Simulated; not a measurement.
## MnAl15 (Mn on 6 % of the Al sites, one arrangement): core-level shifts

Wanted: how composition and neighbours shift and broaden the core lines of MnAl15 (Mn on 6 % of the Al sites, one arrangement).

Program: an electronic-structure code. Level of theory: DFT, PBE, plane-wave PAW, default files, scalar-relativistic. Results are calculated unless marked as measured.

This is a report of a sequence of runs, with most program output left out.

In doubt: the core-hole state may not be the lowest (step 4), which bears on core levels.

**1. The starting structure**

Symmetry: Im-3m, No. 229, cubic system. The conventional cell has a = 8.026 Å, b = 8.026 Å, c = 8.026 Å, α = 90.00°, β = 90.00°, γ = 90.00°. Al has 11 Al at 2.84 Å and 1 Mn at 2.84 Å nearest. Nearest to Al lie 12 Al at 2.84 Å. Nearest to Mn lie 12 Al at 2.84 Å. It derives from Al. How the cell was made: random alloy; site: Al; solute: Mn; fraction 0.0625; sites picked by the rule 'random', which a small cell need not show; lattice typed at the start. Farther neighbours are not listed.

**2. Relaxation**

Atoms near a foreign or missing neighbour move off the ideal sites, so they are relaxed first.

input.yaml

```yaml
crystal:
  lattice:
    - [-4.0129353772, 4.0129353772, 4.0129353772]
    - [4.0129353772, -4.0129353772, 4.0129353772]
    - [4.0129353772, 4.0129353772, -4.0129353772]
  atoms:
    - { symbol: Al, position: [0.0, 0.25, 0.75] }
    - { symbol: Al, position: [0.0, 0.5, 0.5] }
    - { symbol: Al, position: [0.0, 0.75, 0.25] }
    - { symbol: Al, position: [0.25, 0.0, 0.75] }
    - { symbol: Al, position: [0.0, 0.0, 0.0] }
    - { symbol: Al, position: [0.25, 0.25, 0.5] }
    - { symbol: Al, position: [0.25, 0.5, 0.25] }
    - { symbol: Al, position: [0.5, 0.75, 0.75] }
    - { symbol: Al, position: [0.25, 0.75, 0.0] }
    - { symbol: Al, position: [0.5, 0.0, 0.5] }
    - { symbol: Al, position: [0.5, 0.25, 0.25] }
    - { symbol: Al, position: [0.75, 0.5, 0.75] }
    - { symbol: Al, position: [0.5, 0.5, 0.0] }
    - { symbol: Al, position: [0.75, 0.75, 0.5] }
    - { symbol: Mn, position: [0.75, 0.0, 0.25], spin: 4.0 }
    - { symbol: Al, position: [0.75, 0.25, 0.0] }
magnetization:
  spin_polarized: true
kpoints:
  mp_grid: { grid: [4, 4, 4] }
scf:
  occupations: { method: fermi_dirac, width: 0.08 }
  n_extra_bands: 16
hamiltonian:
  xc: pbe
  pseudopotentials: { kind: paw }
output:
  forces: true
relax:
  f_tol: 0.04
  max_steps: 35
  cell: {}
```

Started as:

```
dft run input.yaml --threads 4 --pin off --max-ram 14336MiB --backend cpu --events-out ev --progress --plain --runs-dir out
```

The job ended after 74 s (4 threads of Intel Xeon at 2.50GHz (Skylake/Cascade Lake), shared host; peak memory 0.81 GiB).

The steps of the relaxation:

```
step  energy less that of the first step (eV)  largest force component (eV/Å)  pressure (GPa)  volume (Å³)
   1                                   0.0000                          0.1721           -0.55       258.49
   2                                  -0.0489                          0.0289            0.03       256.26
  3*                                  -0.0482                          0.0289            0.02       256.26
```

Relaxation steps marked * repeat the geometry before them on a plane-wave basis chosen anew for their cell, so energy and pressure can jump there.

The run keeps the 48 symmetry operations that it works with, so distortions that break them were not tested.

```
conventional cell, symmetrised  before  after  change
                         a (Å)   8.026  8.003  -0.3 %
                         b (Å)   8.026  8.003  -0.3 %
                         c (Å)   8.026  8.003  -0.3 %
              volume (Å³/atom)   16.16  16.02  -0.9 %
```

The atoms that moved most (Å, as changes of fractional coordinates times the final cell):

```csv
atom,dx,dy,dz,length
Al13,0.025,0.000,0.025,0.035
Al3,0.025,-0.025,0.000,0.035
Al14,0.000,-0.025,0.025,0.035
Al9,0.000,0.025,0.025,0.035
Al8,0.025,0.025,0.000,0.035
Al11,-0.025,0.025,0.000,0.035
Al10,-0.025,0.000,0.025,0.035
Al5,0.025,0.000,-0.025,0.035
```

Numbers from this step:

| Item | Value |
| --- | --- |
| free energy | -11961.9563 eV |
| energy at zero smearing | -11961.8779 eV |
| smearing term TS | 0.1567 eV |
| Fermi energy | 8.473 eV |
| magnetization | 2.734 μB |
| absolute magnetization | 3.598 μB |
| symmetry operations | 48 |
| pressure | 0.02025 GPa |

The relaxation ends with a largest force component of 0.029 eV/Å and a pressure of 0.02 GPa.

**3. Valence states**

First the ground state, then the DOS by atom and shell, which the cross sections turn into spectra.

input.yaml

```yaml
crystal:
  lattice:
    - [-4.0013397923, 4.0013397923, 4.0013397923]
    - [4.0013397923, -4.0013397923, 4.0013397923]
    - [4.0013397923, 4.0013397923, -4.0013397923]
  atoms:
    - { symbol: Al, position: [-0.0031273578, 0.2468726422, 0.7437452844] }
    - { symbol: Al, position: [-0.0031273578, 0.4937452844, 0.4968726422] }
    - { symbol: Al, position: [-0.0031273578, 0.7531273578, 0.25] }
    - { symbol: Al, position: [0.25, 0.0, 0.75] }
    - { symbol: Al, position: [-0.0031273578, 0.0, 0.0031273578] }
    - { symbol: Al, position: [0.2437452844, 0.2468726422, 0.4968726422] }
    - { symbol: Al, position: [0.25, 0.5, 0.25] }
    - { symbol: Al, position: [0.5031273578, 0.7531273578, 0.7562547156] }
    - { symbol: Al, position: [0.2562547156, 0.7531273578, 0.0031273578] }
    - { symbol: Al, position: [0.5031273578, 0.0, 0.4968726422] }
    - { symbol: Al, position: [0.5031273578, 0.2468726422, 0.25] }
    - { symbol: Al, position: [0.75, 0.5, 0.75] }
    - { symbol: Al, position: [0.5031273578, 0.5062547156, 0.0031273578] }
    - { symbol: Al, position: [0.75, 0.7531273578, 0.4968726422] }
    - { symbol: Mn, position: [0.75, 0.0, 0.25], spin: 4.0 }
    - { symbol: Al, position: [0.75, 0.2468726422, 0.0031273578] }
magnetization:
  spin_polarized: true
kpoints:
  mp_grid: { grid: [6, 6, 6] }
scf:
  occupations: { method: fermi_dirac, width: 0.08 }
  n_extra_bands: 16
hamiltonian:
  xc: pbe
  pseudopotentials: { kind: paw }
output:
  forces: true
  stress: true
  dos:
    projected: true
    de: 0.05
    e_range: [-30, 12]
    method: { smearing: { sigma: 0.1, scheme: gaussian } }
```

It took 50 s on 4 threads; peak memory 0.88 GiB.

This step gave:

```yaml
free_energy: -11961.8074 eV
energy_at_zero_smearing: -11961.7354 eV
smearing_term_ts: 0.1439 eV
fermi_energy: 8.524 eV
magnetization: 2.795 μB
absolute_magnetization: 3.630 μB
pressure: 0.06776 GPa
zero_of_energy: Fermi level
share_of_occupied_states_in_no_projected_shell: 0.0141 of the occupied states in the window
dos_at_the_fermi_level: 5.907 states/eV/cell
```

The DOS has structure finer than the step of the table below, so its rows give means over 0.5 eV, whole bins alone (the curve runs from -12.8 to 1.48 eV). Peaks (eV: height): total -2.12: 11.0, -1.32: 8.37, 0.38: 9.24, 0.97: 10.2; Al 3p -2.62: 4.59, -2.02: 5.29, -1.32: 4.60, 0.97: 5.42; Al 3s -4.42: 1.83, -2.02: 1.96, -0.23: 2.23, 0.97: 2.63; Mn 3d -2.12: 4.11, -1.32: 1.98, -0.62: 1.83, 0.38: 2.80; Mn 4p* -0.23: 0.392, 0.38: 0.526, 0.97: 0.664.

* holds the states left over by the projection beside any projected weight of its own. The DOS by E, zero at the Fermi level; means over each step; values in states/eV/cell:

```csv
E (eV),total,Al 3p,Al 3s,Mn 3d,Mn 4p*,Mn 4s
-12.0,0,0,0,0,0,0
-11.5,0.00158,4.1e-5,0.00144,0,6.7e-7,1.0e-4
-11.0,0.527,0.112,0.391,1.6e-5,3.6e-4,0.0237
-10.5,1.41,0.565,0.806,2.4e-4,0.00164,0.0375
-10.0,1.89,0.978,0.878,8.9e-4,0.00328,0.0259
-9.5,2.40,1.40,0.955,0.00283,0.00528,0.0293
-9.0,2.49,1.55,0.905,0.00461,0.00693,0.0262
-8.5,2.98,1.92,1.02,0.00776,0.00943,0.0286
-8.0,3.40,2.22,1.13,0.0136,0.0130,0.0274
-7.5,3.30,2.19,1.06,0.0160,0.0140,0.0278
-7.0,3.95,2.62,1.26,0.0339,0.0195,0.0220
-6.5,4.20,2.80,1.29,0.0439,0.0225,0.0373
-6.0,3.91,2.62,1.19,0.0642,0.0238,0.0201
-5.5,4.88,3.21,1.48,0.102,0.0341,0.0438
-5.0,4.61,3.12,1.30,0.119,0.0358,0.0340
-4.5,5.25,3.55,1.41,0.204,0.0494,0.0327
-4.0,5.58,3.66,1.44,0.385,0.0532,0.0389
-3.5,5.56,3.69,1.23,0.507,0.0646,0.0639
-3.0,6.50,4.15,1.34,0.877,0.0835,0.0490
-2.5,7.99,4.24,1.53,2.05,0.118,0.0531
-2.0,9.10,4.54,1.60,2.76,0.147,0.0482
-1.5,6.37,3.60,1.06,1.53,0.138,0.0374
-1.0,6.48,3.68,1.29,1.24,0.192,0.0743
-0.5,7.63,3.97,1.76,1.52,0.311,0.0785
0.0,7.12,3.84,1.75,1.10,0.360,0.0685
0.5,7.35,3.61,1.45,1.79,0.431,0.0743
1.0,7.53,3.87,1.97,1.14,0.489,0.0574
```

This run's widths, added to any smearing of the DOS itself: Gaussian 0.35 eV, Lorentzian 0.1 eV. Table of intensity by binding energy, zero at the Fermi level; values in % of the maximum within 13 eV:

| binding energy (eV) | 21.2 eV | 100 eV | 1486.7 eV | 9251.7 eV |
| --- | --- | --- | --- | --- |
| -1 | 0.680 | 0.656 | 0.955 | 1.35 |
| 0 | 19.4 | 18.2 | 33.3 | 54.4 |
| 1 | 47.8 | 46.6 | 60.2 | 77.1 |
| 2 | 87.3 | 87.0 | 90.5 | 92.1 |
| 3 | 37.2 | 35.7 | 54.2 | 76.4 |
| 4 | 22.1 | 20.1 | 45.0 | 77.2 |
| 5 | 13.2 | 11.2 | 36.5 | 69.7 |
| 6 | 10.2 | 8.40 | 31.6 | 62.2 |
| 7 | 9.16 | 7.35 | 31.4 | 63.7 |
| 8 | 7.56 | 5.94 | 27.8 | 57.9 |
| 9 | 5.68 | 4.39 | 22.5 | 48.1 |
| 10 | 4.25 | 3.19 | 19.4 | 43.8 |
| 11 | 1.45 | 1.04 | 8.42 | 20.9 |
| 12 | - | 0.0850 | 0.346 | 0.742 |

Maxima picked by a test of local sharpness, so broad peaks and shoulders can be missing; peaks within 0.45 eV of a curve's cut are left out. Valence peaks, by row:

```csv
photon energy (eV),binding energy (eV),height (% of the maximum within 13 eV),main shell,its share (%)
21.2,8.7,6.856,Al 3p,50.63
21.2,7.8,8.588,Al 3p,51.38
21.2,6.45,10.27,Al 3p,48.92
21.2,2.2,100,Mn 3d,87.27
21.2,1.35,55.13,Mn 3d,80.81
21.2,0.55,53.96,Mn 3d,78.42
100,8.7,5.322,Al 3p,56
100,7.8,6.755,Al 3p,56.08
100,6.45,8.328,Al 3p,51.8
100,2.2,100,Mn 3d,90.1
100,1.35,54.23,Mn 3d,84.82
100,0.55,52.54,Mn 3d,83.15
1487,10.15,19.69,Al 3s,85.48
1487,9.45,22.65,Al 3s,80.91
1487,8.7,26.52,Al 3s,78.14
1487,7.8,31.43,Al 3s,76.68
1487,6.5,33.96,Al 3s,73.63
1487,5.45,39.25,Al 3s,71.31
1487,4.15,45.97,Al 3s,61.85
1487,2.15,100,Mn 3d,55.9
1487,1.25,65.3,Mn 3d,42.6
1487,0.45,70.72,Al 3s,45.85
9252,10.2,45.14,Al 3s,91.99
9252,9.45,49.55,Al 3s,91.31
9252,8.7,56.23,Al 3s,90.96
9252,7.8,65.05,Al 3s,91.44
9252,6.85,66.05,Al 3s,91.3
9252,6.5,68.58,Al 3s,90.01
9252,5.5,77.3,Al 3s,89.62
9252,4.2,79.9,Al 3s,87.87
9252,2.15,97.09,Al 3s,78.74
9252,1.2,80.54,Al 3s,80.04
9252,0.35,100,Al 3s,82.86
```

The intensity has structure finer than the step of the table below, so its rows give means over 0.5 eV, whole bins alone (the curve runs from -12.8 to 1.38 eV). Peaks (eV: height): Al K-beta -2.12: 99.9; Al L2,3 -6.92: 67.9, -6.53: 68.5, -5.42: 74.9, -4.42: 77.9, -2.02: 84.2, -1.23: 72.1, -0.23: 100.0; Mn L-alpha -2.12: 99.0.

Shapes are the site's partial DOS without matrix elements, which overweights lines from ligand s bands. Table of intensity by emission energy less the core level's binding energy, zero at the Fermi level; means over each step; values in % of the unpolarised maximum:

| emission energy less the core level's binding energy (eV) | Al K-beta | Al L2,3 | Mn L-alpha |
| --- | --- | --- | --- |
| -12.5 | 1.34 | 0.0175 | 0.114 |
| -12.0 | 1.79 | 0.0271 | 0.127 |
| -11.5 | 2.79 | 0.327 | 0.143 |
| -11.0 | 6.47 | 18.7 | 0.163 |
| -10.5 | 14.8 | 38.0 | 0.196 |
| -10.0 | 23.5 | 41.4 | 0.251 |
| -9.5 | 31.5 | 44.8 | 0.344 |
| -9.0 | 38.2 | 43.9 | 0.464 |
| -8.5 | 43.9 | 47.4 | 0.619 |
| -8.0 | 50.4 | 53.6 | 0.867 |
| -7.5 | 53.6 | 50.2 | 1.14 |
| -7.0 | 59.0 | 58.9 | 1.74 |
| -6.5 | 63.8 | 61.3 | 2.34 |
| -6.0 | 65.2 | 56.6 | 3.26 |
| -5.5 | 72.6 | 70.0 | 4.70 |
| -5.0 | 74.4 | 61.7 | 6.04 |
| -4.5 | 81.7 | 67.2 | 9.81 |
| -4.0 | 85.8 | 67.7 | 15.8 |
| -3.5 | 87.1 | 58.3 | 21.9 |
| -3.0 | 93.3 | 63.9 | 36.7 |
| -2.5 | 97.1 | 72.4 | 72.3 |
| -2.0 | 96.2 | 74.4 | 85.9 |
| -1.5 | 86.1 | 51.4 | 58.7 |
| -1.0 | 84.0 | 62.2 | 50.0 |
| -0.5 | 79.5 | 82.2 | 46.8 |
| 0.0 | 46.5 | 47.3 | 20.2 |
| 0.5 | 12.5 | 0.183 | 4.66 |
| 1.0 | 5.65 | 0.0453 | 2.15 |

Window up to 1.5 eV. Shell moments, by row:

```csv
element,shell,occupied states an atom,centre of occupied part (eV),rms width of occupied part (eV),centre up to the window's top (eV),rms width up to the window's top (eV)
Al,3s,0.9113,-4.926,3.084,-3.977,3.542
Al,3p,2.079,-4.281,2.748,-3.484,3.129
Mn,4s,0.4547,-4.513,3.311,-3.554,3.639
Mn,4p*,0.7645,-2.164,2.089,-0.7055,2.143
Mn,3d,5.945,-2.043,1.245,-1.293,1.64
```

Recipe: projected DOS times atomic cross section and asymmetry factor (unpolarised light, 45° from the beam), occupied states only, Fermi edge at 20 K, a Lorentzian width of 0.1 eV growing by 0 eV per eV of binding energy, and a resolution of 0.35 eV. Curves are cut 10 eV under the photon energy, above any shell that the free atom's threshold puts out of reach, or at the lower edge of the window: 11.2 eV at 21.2 eV, 12.8 eV at 100 eV, 12.8 eV at 1486.7 eV and 12.8 eV at 9251.7 eV. A star in tables and legends marks shells that hold the states left over by the projection (1.4 % of the filled ones), a stand-in for orbitals that the files don't project on. Matrix elements of the solid and inelastic losses aren't modelled, nor non-dipole terms, which matter above 3 keV.

Share of each shell in the spectrum's area (%), by photon energy:

```
shell  21.2 eV  100 eV  1486.7 eV  9251.7 eV
Al 3s     14.4    10.2       56.4       86.5
Al 3p     20.6    18.8       17.3        5.3
Mn 4s      0.2     0.2        1.6        5.0
Mn 3d     64.4    70.8       23.9        2.7
```

Cross sections used, in Mb an electron:

```csv
shell,21.2 eV,100 eV,1486.7 eV,9251.7 eV
Al 3s,0.15,0.053,3.5e-4,2.9e-6
Al 3p,0.070,0.040,4.0e-5,5.9e-8
Mn 4s,0.060,0.025,3.0e-4,4.9e-6
Mn 3d,1.2,0.71,2.8e-4,1.6e-7
```

The largest force component on a free atom is 0.007 eV/Å, so the atoms are at rest for these settings too. At the Fermi level the DOS is 5.91 states/eV a cell, and on the broadened curves Al 3p holds 58 % of the total there.

**4. Core levels by total-energy differences**

XPS shifts tell sites apart. Each chosen atom gets a core hole in a self-consistent pass of its own.

Changes to input.yaml since step 3:

```diff
@@ -6,3 +6,3 @@
   atoms:
-    - { symbol: Al, position: [-0.0031273578, 0.2468726422, 0.7437452844] }
+    - { symbol: Al_h, position: [-0.0031273578, 0.2468726422, 0.7437452844] }
     - { symbol: Al, position: [-0.0031273578, 0.4937452844, 0.4968726422] }
@@ -10,3 +10,3 @@
     - { symbol: Al, position: [0.25, 0.0, 0.75] }
-    - { symbol: Al, position: [-0.0031273578, 0.0, 0.0031273578] }
+    - { symbol: Al_h, position: [-0.0031273578, 0.0, 0.0031273578] }
     - { symbol: Al, position: [0.2437452844, 0.2468726422, 0.4968726422] }
@@ -20,4 +20,4 @@
     - { symbol: Al, position: [0.75, 0.7531273578, 0.4968726422] }
-    - { symbol: Mn, position: [0.75, 0.0, 0.25], spin: 4.0 }
-    - { symbol: Al, position: [0.75, 0.2468726422, 0.0031273578] }
+    - { symbol: Mn_h, position: [0.75, 0.0, 0.25], spin: 4.0 }
+    - { symbol: Al_h, position: [0.75, 0.2468726422, 0.0031273578] }
 magnetization:
@@ -34,7 +34,2 @@
   forces: true
-  stress: true
-  dos:
-    projected: true
-    de: 0.05
-    e_range: [-30, 12]
-    method: { smearing: { sigma: 0.1, scheme: gaussian } }
+  core_levels: { shells: { Al_h: "2p", Mn_h: "2p" }, counted_from: fermi_level }
```

Run time: 9.7 min. Hardware: 4 threads; peak memory 2 GiB.

Numbers from this step:

```yaml
symmetry_operations: 2
```

Levels are total-energy differences with one electron taken from the core. The electron goes to the Fermi level, so the difference is a binding energy from E_F. The hole's nearest image is 6.9 Å away.

```csv
atom,region,shell,level (eV),shift (eV),j lines (eV),doubts
Al1,-,2p,72.88,-0.00,73.16 / 72.74,-
Al5,-,2p,72.88,+0.00,73.16 / 72.74,-
Mn15,-,2p,639.54,-,646.33 / 636.15,-
```

Levels of p, d and f shells are means over their two j lines, weighted by degeneracy; the splitting comes from the atom's own solve. Shifts count from the last listed atom of each element.

The Al 2p lines of the listed atoms alone (other atoms of the cell aren't counted), as Gaussians 0.8 eV wide, no depth weighting. The intensity by Al 2p level; read off at these points:

Al 2p level (eV), intensity (%) and a bar:
```
    71.30          0 
    71.40          0 
    71.50          0 
    71.60          0 
    71.70          1 
    71.80          2 #
    71.90          4 #
    72.00          7 ##
    72.10         13 ####
    72.20         23 #######
    72.30         35 ###########
    72.40         50 ###############
    72.50         67 ####################
    72.60         82 #########################
    72.70         93 ############################
    72.80         99 ##############################
    72.86        100 ##############################
    72.90         99 ##############################
    73.00         93 ############################
    73.10         83 #########################
    73.20         70 #####################
    73.30         56 #################
    73.40         42 #############
    73.50         30 #########
    73.60         20 ######
    73.70         12 ####
    73.80          7 ##
    73.90          4 #
    74.00          2 #
    74.10          1 
    74.20          0 
    74.30          0 
    74.40          0 
    74.50          0 
    74.60          0
```

The cell carries a net spin moment of 2.80 μB and an absolute one of 3.63 μB.

**5. Outcome**

```yaml
spread_of_the_al_level_over_the_listed_sites: 0.00 eV
strongest_listed_peak_within_13_ev_of_the_zero_at_1486p7_ev: 2.1 eV binding, mostly Mn 3d
strongest_listed_peak_within_13_ev_of_the_zero_at_21p2_ev: 2.2 eV binding, mostly Mn 3d
mn_3d_centre_of_the_filled_part: -2.04 eV (5.9 states an atom)
```

What this shows: Over the listed sites the core levels spread as follows: Al 0.00 eV. At 21.2 eV the valence spectrum has its highest listed peaks within 10.8 eV at 0.6 eV (Mn 3d), 1.4 eV (Mn 3d) and 2.2 eV (Mn 3d). At 1486.7 eV the valence spectrum has its highest listed peaks within 12.4 eV at 0.5 eV (mixed, Al 3s leading), 1.2 eV (mixed, Mn 3d leading), 2.1 eV (Mn 3d), 4.2 eV (Al 3s) and 5.5 eV (Al 3s). The shell named is the one with most of the intensity, cross sections included, not always the one with most states there. In the main run, from 1486.7 eV towards hard X-rays the Al 3s share grows by 30 points, as its cross section falls more slowly with photon energy than those of the shells it gains on. The state is magnetic, reached from one typed start; no other magnetic start was tried. Shifts mix charge transfer, volume and screening, so their sign doesn't give the direction of charge flow by itself.

[Logs are printed without paths, hosts, clocks, repeated set-up lines and the standing remarks that a program may print on its own settings, such as how far it seeks lower states.]

[Hosts, paths, dates, database ids (printed as entryN), source tags and the programs' standing remarks are cut or masked in the printed files.]

[Maps of the electrostatic potential energy from the program leave out the sawtooth potential of an applied field or a dipole correction, so their vacuum need not be flat; work functions include it.]
